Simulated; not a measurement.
# B on Ir(111): change of the work function

Wanted: Δφ(θ) for B/Ir(111), starting from the fcc site.

Program: an electronic-structure code. Level of theory: plane-wave DFT, PBE, built-in PAW. Results are calculated unless marked as measured.

**1. The structure**

The cell holds 4 atoms: 4 Ir. Cell: a = 2.715 Å, b = 2.715 Å, c = 24.651 Å, α = 90.0°, β = 90.0°, γ = 60.0°. Vacuum lies along c.

**2. The clean slab**

The bare slab comes first, as the zero from which every change is counted. The two lowest layers are held at bulk places and the upper ones relax. The dipole correction removes the false field that a one-sided slab makes across the periodic vacuum, so each face gets a flat vacuum level of its own.

File input.yaml:

```yaml
crystal:
  lattice:
    - [2.7152900398, 0.0, 0.0]
    - [1.3576450199, 2.3515101531, 0.0]
    - [0.0, 0.0, 24.6510751011]
  atoms:
    - { symbol: Ir, position: [0.0, 0.0, 0.3650956383] }
    - { symbol: Ir, position: [0.3333333333, 0.3333333333, 0.4550318794] }
    - { symbol: Ir, position: [0.6666666667, 0.6666666667, 0.5449681206] }
    - { symbol: Ir, position: [0.0, 0.0, 0.6349043617] }
kpoints:
  mp_grid: { grid: [12, 12, 1] }
hamiltonian:
  xc: pbe
scf:
  occupations: { method: fermi_dirac, width: 0.1 }
  convergence: { dr2_threshold: 1.0e-08 }
efield:
  axis: 3
  dipole_correction: true
  ramp_position: 0.97
  ramp_width: 0.06
relax:
  f_tol: 0.02
  max_steps: 60
  constraints: [{ sites: [0, 1] }]
output:
  write_potential: true
  write_density: true
  volumetric_format: npy
```

Started as:

```console
> dft run input.yaml --threads 4 --pin off --max-ram 16384MiB --backend cpu --events-out ev --progress --plain --runs-dir out
```

Numbers of over 12 decimals in the logs are rounded to 6 here.

The log of the run:

```text
Engine: dft, aarch64-unknown-linux-gnu
Pseudopotentials: kind: paw
Pseudopotential: Ir, paw, valence charge 17, recommended cutoff 420 eV (normal), Ir.paw
Functional definition: PBE
  parameter kappa = 0.804
  parameter beta = 0.066725
  exchange = pbe_x(kappa = kappa, mu = beta*pi^2/3)
  correlation = pbe_c(beta = beta)
Crystal: 4 atoms, lattice volume = 157.398 Å³
Basis set: ecut = 420 eV, 3101 PW (Γ), exchange–correlation on 40×40×360 points (8 copies of the dense FFT grid, shifted against one another)
Bands: 41, of which v1, the nominal top of the filled ones, is band 34 counted from 1 (33 counted from 0)
Symmetry: 6 space group operations
k-points: 19 of 144 (time reversal used)
Non-local potential: Ir, projectors of the file, l = 0: 3, l = 1: 2, l = 2: 2, l = 3: 1
PAW form: soft (Blöchl's): semilocal exchange-correlation on the pseudo side does not see the compensation charge
PAW one-centre angular grid: Ir, 590 points (default); XC on 64 Gauss nodes
Initial density: superposition of atomic densities (neutral atoms: chi_scale 0, normalization atom), corrected by the library's trained network
Initial wavefunctions: pseudopotential atomic-orbital guess
Functional: x = pbe(κ = 0.804, μ = 0.219515), c = pbe(β = 0.066725)
SCF iter   1: F=—  HF=-47739.534662 eV  |F-HF|=—  |Δ(HF+E_count)|=         —  Δρ=6.19e-3  dr2=3.30e-1  ethr=1.77e-3  p=0.000 e·Å  D=9.34e-15 V/Å  ΔV_dip=-0.00 eV  dr2_dipole=3.62e-7  V_vac-E_F(+/−)=5.19/5.19 eV  ⟨swp⟩=7.8  Hψ=3557  notcnv=0  defer=2
efield: sawtooth ramp at fractional position 0.9700 (set: `efield.ramp_position`, or a place that a band, a saddle search or an elastic batch's reference lends), width 0.0600; the density the first Hamiltonian is built on has a dipole p = 0.000 e·Å; the dipole correction subtracts the counter field D = 9.34e-15 V/Å, which shifts the + side's vacuum level by -0.00 eV against the − side's; the planar-averaged density in the ramp window peaks in size at 1.1e-5 e/Å³
preconditioner: auto → LDOS  [metal: Δε(μ)=0.097 eV  Ē_g=6.266 eV  σ=0.100 eV  W_gap=0.23  n_scr=18 (ndim 8)  ℏωp=17.8 eV  f_vac=0.579  D(μ)=3.93/eV (n_scr^D=16)  β→1.0]
SCF iter   2: F=—  HF=-47739.532903 eV  |F-HF|=—  |Δ(HF+E_count)|=   1.76e-3  Δρ=2.42e-3  dr2=2.91e-2  ethr=4.85e-4  p=-0.000 e·Å  D=-4.09e-5 V/Å  ΔV_dip=0.00 eV  dr2_dipole=6.08e-7  V_vac-E_F(+/−)=5.47/5.47 eV  ⟨swp⟩=1.8  Hψ=981  notcnv=0  defer=3
SCF iter   3: F=—  HF=-47739.530415 eV  |F-HF|=—  |Δ(HF+E_count)|=   2.49e-3  Δρ=5.42e-4  dr2=4.60e-4  ethr=4.28e-5  p=-0.000 e·Å  D=-3.23e-6 V/Å  ΔV_dip=0.00 eV  dr2_dipole=1.63e-8  V_vac-E_F(+/−)=5.48/5.48 eV  ⟨swp⟩=1.8  Hψ=1050  notcnv=0  defer=3
SCF iter   4: F=—  HF=-47739.530408 eV  |F-HF|=—  |Δ(HF+E_count)|=   6.62e-6  Δρ=1.07e-4  dr2=1.71e-5  ethr=6.77e-7  p=-0.000 e·Å  D=-2.54e-6 V/Å  ΔV_dip=0.00 eV  dr2_dipole=5.97e-10  V_vac-E_F(+/−)=5.49/5.48 eV  ⟨swp⟩=2.5  Hψ=1492  notcnv=0  defer=3
SCF iter   5: F=—  HF=-47739.530409 eV  |F-HF|=—  |Δ(HF+E_count)|=   4.11e-8  Δρ=3.97e-5  dr2=2.38e-6  ethr=2.51e-8  p=-0.000 e·Å  D=-6.64e-7 V/Å  ΔV_dip=0.00 eV  dr2_dipole=1.81e-10  V_vac-E_F(+/−)=5.49/5.49 eV  ⟨swp⟩=3.4  Hψ=1824  notcnv=0  defer=3
SCF iter   6: F=—  HF=-47739.530404 eV  |F-HF|=—  |Δ(HF+E_count)|=   4.32e-6  Δρ=1.67e-5  dr2=6.18e-7  ethr=3.51e-9  p=-0.000 e·Å  D=-9.94e-7 V/Å  ΔV_dip=0.00 eV  dr2_dipole=8.41e-11  V_vac-E_F(+/−)=5.49/5.49 eV  ⟨swp⟩=2.4  Hψ=1311  notcnv=0  defer=3
SCF iter   7: F=—  HF=-47739.530405 eV  |F-HF|=—  |Δ(HF+E_count)|=   3.13e-7  Δρ=3.98e-6  dr2=5.26e-8  ethr=9.08e-10  p=-0.000 e·Å  D=-2.22e-7 V/Å  ΔV_dip=0.00 eV  dr2_dipole=2.79e-12  V_vac-E_F(+/−)=5.49/5.49 eV  ⟨swp⟩=2.8  Hψ=1526  notcnv=0  defer=3
SCF iter   8: F=-47739.530405 eV  HF=-47739.530405 eV  |F-HF|=7.63e-9  |Δ(HF+E_count)|=   1.76e-8  Δρ=1.09e-6  dr2=3.19e-9  ethr=1.47e-11  p=-0.000 e·Å  D=-3.88e-8 V/Å  ΔV_dip=0.00 eV  dr2_dipole=1.15e-14  V_vac-E_F(+/−)=5.49/5.49 eV  ⟨swp⟩=11.1  Hψ=6015  notcnv=0
SCF 1 converged in 8 iterations: F = -47739.530405 eV  dr2 = 3.19e-9
  greatest PAW one-centre occupation: 1.000 electrons in one spin orbital (limit 2), on the Ir atom at site 1 (counted from 0), in its partial waves of l = 0
relax step   1: F+E_penalty+E_count = -47739.53040454 eV  Δ(F+E_penalty+E_count) = +0.000e0 eV  max|allowed force component| = 1.352e-1 eV/Å  Δτ_max = 0.0000 Å  (8 SCF iters, accepted)
Initial density: handed on by an earlier stage of this run
Initial wavefunctions: those handed on with the density
iter 1 solved again at ethr=1.27e-4 eV; its pass at ethr=3.10e-3 eV (dr2=8.61e-2 eV) is discarded
SCF iter   1: F=—  HF=-47739.531032 eV  |F-HF|=—  |Δ(HF+E_count)|=         —  Δρ=2.46e-3  dr2=7.87e-2  ethr=1.27e-4  p=-0.000 e·Å  D=-3.38e-7 V/Å  ΔV_dip=0.00 eV  dr2_dipole=3.17e-2  V_vac-E_F(+/−)=5.48/5.48 eV  ⟨swp⟩=1.9  Hψ=2300  notcnv=0  defer=5
efield: sawtooth ramp at fractional position 0.9700 (set: `efield.ramp_position`, or a place that a band, a saddle search or an elastic batch's reference lends), width 0.0600; the density the first Hamiltonian is built on has a dipole p = -0.000 e·Å; the dipole correction subtracts the counter field D = -3.38e-7 V/Å, which shifts the + side's vacuum level by +0.00 eV against the − side's; the planar-averaged density in the ramp window peaks in size at 2.8e-6 e/Å³
preconditioner: auto → LDOS  [metal: Δε(μ)=0.080 eV  Ē_g=6.312 eV  σ=0.100 eV  W_gap=0.19  n_scr=18 (ndim 8)  ℏωp=17.8 eV  f_vac=0.582  D(μ)=3.84/eV (n_scr^D=16)  β→1.0]
SCF iter   2: F=—  HF=-47739.530295 eV  |F-HF|=—  |Δ(HF+E_count)|=   7.36e-4  Δρ=1.06e-3  dr2=4.86e-3  ethr=1.16e-4  p=0.002 e·Å  D=2.34e-3 V/Å  ΔV_dip=-0.06 eV  dr2_dipole=1.15e-3  V_vac-E_F(+/−)=5.44/5.50 eV  ⟨swp⟩=2.0  Hψ=965  notcnv=0  defer=5
SCF iter   3: F=—  HF=-47739.529492 eV  |F-HF|=—  |Δ(HF+E_count)|=   8.04e-4  Δρ=4.91e-4  dr2=1.58e-3  ethr=7.15e-6  p=0.000 e·Å  D=5.10e-4 V/Å  ΔV_dip=-0.01 eV  dr2_dipole=1.15e-5  V_vac-E_F(+/−)=5.48/5.49 eV  ⟨swp⟩=3.0  Hψ=1497  notcnv=0  defer=5
SCF iter   4: F=—  HF=-47739.529184 eV  |F-HF|=—  |Δ(HF+E_count)|=   3.08e-4  Δρ=7.79e-5  dr2=1.08e-5  ethr=2.32e-6  p=0.001 e·Å  D=9.35e-4 V/Å  ΔV_dip=-0.02 eV  dr2_dipole=1.05e-6  V_vac-E_F(+/−)=5.47/5.49 eV  ⟨swp⟩=2.2  Hψ=1153  notcnv=0  defer=5
SCF iter   5: F=—  HF=-47739.529177 eV  |F-HF|=—  |Δ(HF+E_count)|=   7.14e-6  Δρ=3.71e-5  dr2=3.99e-6  ethr=1.59e-8  p=0.001 e·Å  D=8.37e-4 V/Å  ΔV_dip=-0.02 eV  dr2_dipole=1.40e-8  V_vac-E_F(+/−)=5.47/5.50 eV  ⟨swp⟩=2.9  Hψ=1583  notcnv=0  defer=5
SCF iter   6: F=—  HF=-47739.529168 eV  |F-HF|=—  |Δ(HF+E_count)|=   8.34e-6  Δρ=9.86e-6  dr2=2.12e-7  ethr=5.87e-9  p=0.001 e·Å  D=7.52e-4 V/Å  ΔV_dip=-0.02 eV  dr2_dipole=6.16e-9  V_vac-E_F(+/−)=5.48/5.49 eV  ⟨swp⟩=2.2  Hψ=1200  notcnv=0  defer=5
SCF iter   7: F=—  HF=-47739.529168 eV  |F-HF|=—  |Δ(HF+E_count)|=   2.30e-7  Δρ=4.00e-6  dr2=3.19e-8  ethr=3.11e-10  p=0.001 e·Å  D=7.21e-4 V/Å  ΔV_dip=-0.02 eV  dr2_dipole=6.66e-9  V_vac-E_F(+/−)=5.48/5.49 eV  ⟨swp⟩=3.1  Hψ=1431  notcnv=0  defer=5
SCF iter   8: F=-47739.529169 eV  HF=-47739.529169 eV  |F-HF|=8.45e-9  |Δ(HF+E_count)|=   8.39e-8  Δρ=1.08e-6  dr2=2.71e-9  ethr=1.47e-11  p=0.001 e·Å  D=7.05e-4 V/Å  ΔV_dip=-0.02 eV  dr2_dipole=3.01e-10  V_vac-E_F(+/−)=5.48/5.49 eV  ⟨swp⟩=11.2  Hψ=5954  notcnv=0
SCF 2 converged in 8 iterations: F = -47739.529169 eV  dr2 = 2.71e-9
  greatest PAW one-centre occupation: 1.000 electrons in one spin orbital (limit 2), on the Ir atom at site 2 (counted from 0), in its partial waves of l = 0
relax step   2: F+E_penalty+E_count = -47739.52916854 eV  Δ(F+E_penalty+E_count) = +1.236e-3 eV  max|allowed force component| = 2.063e-1 eV/Å  Δτ_max = 0.0402 Å  (8 SCF iters, rejected (line search))
SCF iter   1: F=—  HF=-47739.532187 eV  |F-HF|=—  |Δ(HF+E_count)|=         —  Δρ=1.53e-3  dr2=2.86e-2  ethr=4.36e-4  p=0.001 e·Å  D=7.05e-4 V/Å  ΔV_dip=-0.02 eV  dr2_dipole=1.13e-2  V_vac-E_F(+/−)=5.48/5.50 eV  ⟨swp⟩=2.7  Hψ=1390  notcnv=0  defer=5
efield: sawtooth ramp at fractional position 0.9700 (set: `efield.ramp_position`, or a place that a band, a saddle search or an elastic batch's reference lends), width 0.0600; the density the first Hamiltonian is built on has a dipole p = 0.001 e·Å; the dipole correction subtracts the counter field D = 7.05e-4 V/Å, which shifts the + side's vacuum level by -0.02 eV against the − side's; the planar-averaged density in the ramp window peaks in size at 2.3e-6 e/Å³
preconditioner: auto → LDOS  [metal: Δε(μ)=0.082 eV  Ē_g=6.284 eV  σ=0.100 eV  W_gap=0.20  n_scr=18 (ndim 8)  ℏωp=17.8 eV  f_vac=0.581  D(μ)=3.88/eV (n_scr^D=16)  β→1.0]
SCF iter   2: F=—  HF=-47739.531721 eV  |F-HF|=—  |Δ(HF+E_count)|=   4.67e-4  Δρ=6.52e-4  dr2=1.43e-3  ethr=4.20e-5  p=-0.000 e·Å  D=-4.32e-4 V/Å  ΔV_dip=0.01 eV  dr2_dipole=2.25e-4  V_vac-E_F(+/−)=5.50/5.49 eV  ⟨swp⟩=2.1  Hψ=1154  notcnv=0  defer=5
SCF iter   3: F=—  HF=-47739.531476 eV  |F-HF|=—  |Δ(HF+E_count)|=   2.44e-4  Δρ=3.15e-4  dr2=6.21e-4  ethr=2.10e-6  p=0.000 e·Å  D=4.60e-4 V/Å  ΔV_dip=-0.01 eV  dr2_dipole=3.40e-6  V_vac-E_F(+/−)=5.48/5.49 eV  ⟨swp⟩=2.9  Hψ=1511  notcnv=0  defer=5
SCF iter   4: F=—  HF=-47739.531352 eV  |F-HF|=—  |Δ(HF+E_count)|=   1.24e-4  Δρ=4.39e-5  dr2=3.31e-6  ethr=9.13e-7  p=0.000 e·Å  D=1.92e-4 V/Å  ΔV_dip=-0.00 eV  dr2_dipole=7.79e-8  V_vac-E_F(+/−)=5.49/5.49 eV  ⟨swp⟩=2.1  Hψ=1153  notcnv=0  defer=5
SCF iter   5: F=—  HF=-47739.531341 eV  |F-HF|=—  |Δ(HF+E_count)|=   1.07e-5  Δρ=2.02e-5  dr2=1.03e-6  ethr=4.87e-9  p=0.000 e·Å  D=2.40e-4 V/Å  ΔV_dip=-0.01 eV  dr2_dipole=6.27e-9  V_vac-E_F(+/−)=5.49/5.49 eV  ⟨swp⟩=3.1  Hψ=1636  notcnv=0  defer=5
SCF iter   6: F=—  HF=-47739.531341 eV  |F-HF|=—  |Δ(HF+E_count)|=   3.79e-7  Δρ=8.03e-6  dr2=1.31e-7  ethr=1.52e-9  p=0.000 e·Å  D=2.78e-4 V/Å  ΔV_dip=-0.01 eV  dr2_dipole=2.79e-9  V_vac-E_F(+/−)=5.49/5.49 eV  ⟨swp⟩=2.2  Hψ=1171  notcnv=0  defer=5
SCF iter   7: F=—  HF=-47739.531342 eV  |F-HF|=—  |Δ(HF+E_count)|=   1.54e-7  Δρ=2.33e-6  dr2=1.11e-8  ethr=1.93e-10  p=0.000 e·Å  D=2.91e-4 V/Å  ΔV_dip=-0.01 eV  dr2_dipole=3.45e-9  V_vac-E_F(+/−)=5.49/5.49 eV  ⟨swp⟩=2.3  Hψ=1199  notcnv=0  defer=5
SCF iter   8: F=-47739.531342 eV  HF=-47739.531342 eV  |F-HF|=4.76e-9  |Δ(HF+E_count)|=   3.00e-8  Δρ=5.88e-7  dr2=7.07e-10  ethr=1.47e-11  p=0.000 e·Å  D=2.99e-4 V/Å  ΔV_dip=-0.01 eV  dr2_dipole=3.66e-11  V_vac-E_F(+/−)=5.49/5.49 eV  ⟨swp⟩=10.5  Hψ=5643  notcnv=0
SCF 3 converged in 8 iterations: F = -47739.531342 eV  dr2 = 7.07e-10
relax step   3: F+E_penalty+E_count = -47739.53134163 eV  Δ(F+E_penalty+E_count) = -9.371e-4 eV  max|allowed force component| = 2.789e-3 eV/Å  Δτ_max = 0.0158 Å  (8 SCF iters, accepted)
NSCF: frozen V_eff on 19 k-points
the band table was solved once a step of the walk had ended and its energy, with any forces and stress, was formed, with the checks that follow a solve (3881 applications of the Hamiltonian). They found nothing against the state; the energy, forces and stress were not computed again (output.eigenvalues in the input reference)
WARN: The output density's exchange-correlation potential varies sharply where the density is thin. Do not read a vacuum level from v_tot or v_xc, or from such a field of the output density. On a cell that repeats whose density bears no net charge and no dipole along the vacuum's axis use v_es (v_loc + v_h of the components); under efield.dipole_correction with no amplitude use v_es + v_field, which holds any externa [...]
SCF converged after 8 iterations
Free energy (F): -47739.531342 eV
Harris-Foulkes:  -47739.531342 eV  (|F-HF|=4.76e-9)
Internal energy: -47739.398849 eV  (E = F + TS)
E sigma→0 (E₀):  -47739.465095 eV
Entropy (-TS):   -0.132493 eV (-33.123 meV/atom)
Fermi energy:    5.735751 eV
Dipole field:    D = 0.000308 V/Å  (p = 0.000268 e·Å, saw-weighted, corrected)
Work function:   Φ+ = 5.4864 eV   Φ− = 5.4940 eV
Levels:          The Fermi level and band energies are counted from a zero that moves with the ramp; work functions are not
--- Per-component energies (eV) ---
  E_band       = -1671.576538
  E_kinetic    = 2486.113090
  E_local      = -117421.112916  (includes V_loc(G=0)·N_el)
  E_nonlocal   = 291.629511
  E_hartree    = 57547.560114
  E_xc         = -1068.589999
  E_vxc        = -1195.849487  (∫ρ·V_xc dr)
  E_paw        = -36893.549534  (= ΣΔE_a)
  E_vpaw       = -927.471881  (= ΣTr[D̂ρ^β])
  E_aug_tail   = 0.000219  (compensation charges beyond the density's cutoff)
  E_efield     = 0.000000  (sawtooth field / dipole correction)
  E_vefield    = 0.000096  (∫n·V_field dr)
  E_ewald      = 47318.550667
  E_smearing   = -0.132493  (= −TS)
  E_closure    = -0.000000  (closes the sum)
  Σ components = -47739.531342   (vs F -47739.531342, Δ=0.00e0)
--- Forces (eV/Å), atoms counted from 1 ---
  atom   1  Ir     0.00000000    -0.00000000     0.12831674
  atom   2  Ir    -0.00000000    -0.00000000    -0.13090793
  atom   3  Ir     0.00000000     0.00000000    -0.00020093
  atom   4  Ir    -0.00000000     0.00000000     0.00278891
  max |Σ_I F_I| component: 3.21e-6 eV/Å
--- Band table (eV; the first three rows and the last of 19) ---
  k-point 0: bands = [... 30 lower, 2.8245, 4.5654, 4.5654, 4.9154, 4.9154, 5.0203, 5.8533, 5.8533, ... 3 higher]
  k-point 1: bands = [... 30 lower, 3.0292, 4.3234, 4.3914, 4.3950, 4.8764, 4.9658, 5.3069, 5.8533, ... 3 higher]
  k-point 2: bands = [... 30 lower, 3.6025, 3.6292, 3.8672, 4.2957, 4.5009, 4.9807, 5.8191, 5.8473, ... 3 higher]
  k-point 18: bands = [... 30 lower, 4.4076, 4.4245, 5.5716, 6.0441, 6.1830, 6.1849, 11.3203, 11.4245, ... 3 higher]
--- Relaxed structure (3 steps of the walk, 2 accepted, 0 SCFs on fresh bases) ---
  F+E_penalty+E_count = -47739.53134163 eV   max|allowed force component| = 2.789e-3 eV/Å
  atoms:
    - { symbol: Ir, position: [0.0, 0.0, 0.365096] }
    - { symbol: Ir, position: [0.333333, 0.333333, 0.4550318794] }
    - { symbol: Ir, position: [0.666667, 0.666667, 0.544863] }
    - { symbol: Ir, position: [-7.456012734791833e-19, 0, 0.634264] }
```

Wall time 9.6 s (4 threads of Arm Neoverse V1, shared host); peak memory 0.47 GiB.

Step by step:

```csv
step,energy less that of the first step (eV),largest force component (eV/Å)
1,0.0000,0.1352
2,0.0012,0.2063
3,-0.0009,0.0028
```

Relaxation step 2 was tried and not accepted.

The run keeps the 6 symmetry operations that it works with, so distortions that break them were not tested.

The atoms that moved most (Å):

```csv
atom,dx,dy,dz,length
Ir4,0.000,0.000,-0.016,0.016
```

The relaxed structure:

```cif
data_structure
_symmetry_space_group_name_H-M 'P 1'
_symmetry_Int_Tables_number 1
_cell_length_a 2.7153
_cell_length_b 2.7153
_cell_length_c 24.6511
_cell_angle_alpha 90.000
_cell_angle_beta 90.000
_cell_angle_gamma 60.000
_cell_volume 157.40
loop_
_atom_site_label
_atom_site_type_symbol
_atom_site_fract_x
_atom_site_fract_y
_atom_site_fract_z
_atom_site_occupancy
Ir1 Ir 0.00000 0.00000 0.36510 1
Ir2 Ir 0.33333 0.33333 0.45503 1
Ir3 Ir 0.66667 0.66667 0.54486 1
Ir4 Ir 0.00000 0.00000 0.63426 1
```

This step gave:

```yaml
energy_at_zero_smearing: -47739.4651 eV
work_function_upper_face: 5.486 eV
dipole_along_the_normal: 2.68e-4 e·Å
```

Running mean over 2.217 Å of the planar mean; the ramp of the sawtooth is left out. The electron's electrostatic potential energy less the Fermi level by z:

```csv
z (Å),electron's electrostatic potential energy less the Fermi level (eV)
4,5.49
5,5.49
6,5.42
7,4.28
8,-5.49
9,-12.7
10,-13.3
11,-13.5
12,-13.6
13,-13.6
14,-13.6
15,-13.3
16,-11.7
17,-0.753
18,5.04
19,5.46
20,5.48
21,5.49
```

The relaxation took 3 steps and lowered the energy by 9.4e-4 eV; the largest force on the free atoms ends at 0.0028 eV/Å.

The work function of the upper face is 5.49 eV.

(Continued in part 2 of 4.)

[Logs are printed without paths, hosts, clocks, repeated set-up lines and the standing remarks that a program may print on its own settings, such as how far it seeks lower states.]

[Hosts, paths, dates, database ids (printed as entryN), source tags and the programs' standing remarks are cut or masked in the printed files.]

[Maps of the electrostatic potential energy from the program leave out the sawtooth potential of an applied field or a dipole correction, so their vacuum need not be flat; planar profiles and work functions include it.]
